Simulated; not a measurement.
# RbH3Pb (model cell, started as cubic perovskite with Pb in the octahedra), mode at Γ of 957.7i cm⁻¹, pattern of space group no. 160: energy from the parent against largest atomic shift, fitted and tested on a withheld row

System: RbH3Pb (model cell, started as cubic perovskite with Pb in the octahedra), mode at Γ of 957.7i cm⁻¹, pattern of space group no. 160, 1 Rb, 1 Pb and 3 H in the cell. Cell as run: a = 4.513, b = 4.513, c = 4.513 Å, angles 90.0, 90.0, 90.0°, 5 atoms. From the study “RbH3Pb (model cell, started as cubic perovskite with Pb in the octahedra): following an unstable mode”.

Method: DFT PBEsol, scalar-relativistic, plane waves, PAW; PAW set soft_1. Settings shared by all rows: cutoff 420 eV. Each path keeps the symmetry of its pattern, so a lower phase may lie along a pattern not tried. Spin-orbit coupling is left out, which can matter for the heavy elements here. A phonon run warned that its eigensolver left some bands unconverged in a pass. The starting cell was built on a prototype and not taken from a measurement, so the phase need not exist.

The table, with one value held back:

| largest atomic shift (Å) | energy from the parent (meV/atom) |
| --- | --- |
| 0 | 0.0 |
| 0.04 | -1.6 |
| 0.08 | -5.9 |
| 0.14 | -14.8 |
| 0.22 | ? |
| 0.32 | -34.4 |
| 0.45 | -4.0 |
| 0.6 | 143.2 |

**Question.** Choose a law, fit it, and give the withheld energy from the parent (largest atomic shift = 0.22 Å).

**Law.** Measured from the parent, where it is zero, the energy is expanded in even powers of the amplitude, as for a mode whose two signs are alike. In symbols, E = c2 u² + c4 u⁴ + c6 u⁶, with energy from the parent in meV/atom.

**Fit.** Least squares on 6 rows gives c2 = -736.431, c4 = 4063.21 and c6 = -2536.18.

| largest atomic shift (Å) | computed | fit | computed − fit |
| --- | --- | --- | --- |
| 0.04 | -1.6 | -1.17 | -0.43 |
| 0.08 | -5.9 | -4.55 | -1.35 |
| 0.14 | -14.8 | -12.89 | -1.91 |
| 0.32 | -34.4 | -35.53 | 1.13 |
| 0.45 | -4.0 | -3.57 | -0.43 |
| 0.6 | 143.2 | 143.15 | 0.05 |

The quadratic term is negative, so the parent is unstable along this mode; the fit's minimum lies at u = 0.316 Å, 35.5 meV/atom down.

**Prediction.** At largest atomic shift = 0.22 Å the law predicts -26.41 meV/atom. The computed value is -27.4 meV/atom, 0.99 below the prediction. The row lies between fitted rows, so this is an interpolation. The miss is about equal to the rms residual of the fit, 1.09.

Measured cost of this study's runs, whether or not they are used above (PBEsol, RbH3Pb, 5 atoms, cutoff 420 eV), all on 4 threads of Arm Neoverse V1, shared host:

| run | k-mesh | q-mesh | runs | wall time |
| --- | --- | --- | --- | --- |
| SCF | 4×4×4 | – | 1 | 1.3 s |
| cell relaxation | 6×6×6 | – | 1 | 5.9 s |
| cell relaxation | 8×8×8 | – | 3 | 3.3 to 31 s each |
| DFPT phonons | 8×8×8 | – | 1 | 24 s |
| DFPT phonons | 8×8×8 | 4×4×4 | 1 | 9.3 min |
| SCF | 8×8×8 | – | 17 | 1.1 to 4.1 s each |
| cell relaxation | 8×8×6 | – | 1 | 12 s |
| DFPT phonons | 8×8×6 | – | 1 | 1.8 min |

[Hosts, paths, dates, database ids (printed as entryN), source tags and the programs' standing remarks are cut or masked in the printed files.]
